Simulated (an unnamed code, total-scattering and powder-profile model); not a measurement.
## What does this PDF say?

The sample is crystalline NaBe6Ni. G(r) = 4πr[ρ(r) − ρ₀] is calculated in real space: each pair gives a Gaussian of variance (Ui + Uj)(1 − δ₂/r² + Qbroad²r²) and weight bi bj/⟨b⟩², damped by exp(−(Qdamp r)²/2) and cut at Qmax. Settings: neutron weights, Uiso Ni 0.0108, Na 0.0115, Be 0.0166 Å², Qmax 12 Å⁻¹, Qdamp 0.017 Å⁻¹, Qbroad 0.02 Å⁻¹, δ₂ 2.5 Å², r up to 8.0 Å.

r in Å, G in Å⁻²: 0.90 -1.2, 1.05 -1.3, 1.20 -1.5, 1.35 -1.8, 1.50 -1.9, 1.65 -2.0, 1.80 -2.3, 1.95 -1.8, 2.10 1.0, 2.25 4.5, 2.40 5.8, 2.55 3.8, 2.70 0.6, 2.85 -1.4, 3.00 -2.1, 3.15 -2.7, 3.30 -3.3, 3.45 -2.9, 3.60 -1.0, 3.75 0.5, 3.90 0.2, 4.05 -0.5, 4.20 0.7, 4.35 3.4, 4.50 5.0, 4.65 4.0, 4.80 1.1, 4.95 -2.3, 5.10 -4.6, 5.25 -4.7, 5.40 -3.3, 5.55 -1.7, 5.70 0.5, 5.85 3.3, 6.00 4.6, 6.15 3.2, 6.30 0.6, 6.45 -0.6, 6.60 -0.4, 6.75 -0.1, 6.90 0.0, 7.05 -0.2, 7.20 -1.5, 7.35 -3.7, 7.50 -4.4, 7.65 -2.2, 7.80 1.8, 7.95 4.5

Q: Which pairs make the first peaks, at what distances and how many?

| maximum (Å) | G (Å⁻²) | heaviest pairs near it |
| --- | --- | --- |
| 2.38 | 5.9 | Be–Be 2.082 to 2.488 Å, 6.3 per Be on average; Ni–Be 2.239 to 2.463 Å, 8 per Ni on average; Na–Be 2.467 Å, 4 per Na on average |
| 3.79 | 0.6 | Be–Be 3.728 to 3.916 Å, 7.3 per Be on average; Ni–Be 3.908 Å, 4 per Ni on average; Ni–Ni 3.769 Å, 2 per Ni on average |

Weights bi bj/⟨b⟩² an atom pair: Ni–Ni 1.84, Ni–Na 0.65, Ni–Be 1.40, Na–Na 0.23, Na–Be 0.49, Be–Be 1.06.

Further pairs under 3.3 Å, not among the heaviest above: Be–Be 2.280 Å, 0.3 per Be; Na–Be 2.381 Å, 2 per Na; Na–Be 2.393 Å, 2 per Na; Na–Be 2.514 Å, 2 per Na; Be–Be 2.604 Å, 0.7 per Be; Ni–Be 2.614 Å, 2 per Ni.

Below the shortest distance G follows −4πρ₀r with ρ₀ = 0.1003 Å⁻³, a slope of -1.260 Å⁻³. The cut at Qmax adds ripples of period 2π/Qmax = 0.52 Å.

The structure:

Space group Amm2 (no. 38), a = 3.7694 Å, b = 5.4547 Å, c = 7.7618 Å.

| site | atom | x | y | z |
| --- | --- | --- | --- | --- |
| 2a | Ni | 0 | 1/2 | 0.4007 |
| 2b | Na | 1/2 | 1/2 | 0.0798 |
| 2b | Be | 1/2 | 1/2 | 0.6341 |
| 4e | Be | 1/2 | 0.7910 | 0.8492 |
| 2a | Be | 0 | 1/2 | 0.8655 |
| 4d | Be | 0 | 0.7748 | 0.1489 |

The structure is made up (other elements in a known structure type) and was relaxed with DFT (PBE) in that symmetry; it need not be stable.

Run time: 2.1 min on 4 threads of Intel Xeon at 2.80GHz (Skylake/Cascade Lake), shared host (unnamed code, cell relaxation, PBE, spin-polarised, NaBe6Ni, 8 atoms, k-mesh 7×6×6, cutoff 420 eV).

[A formula made up here can match a known compound.]
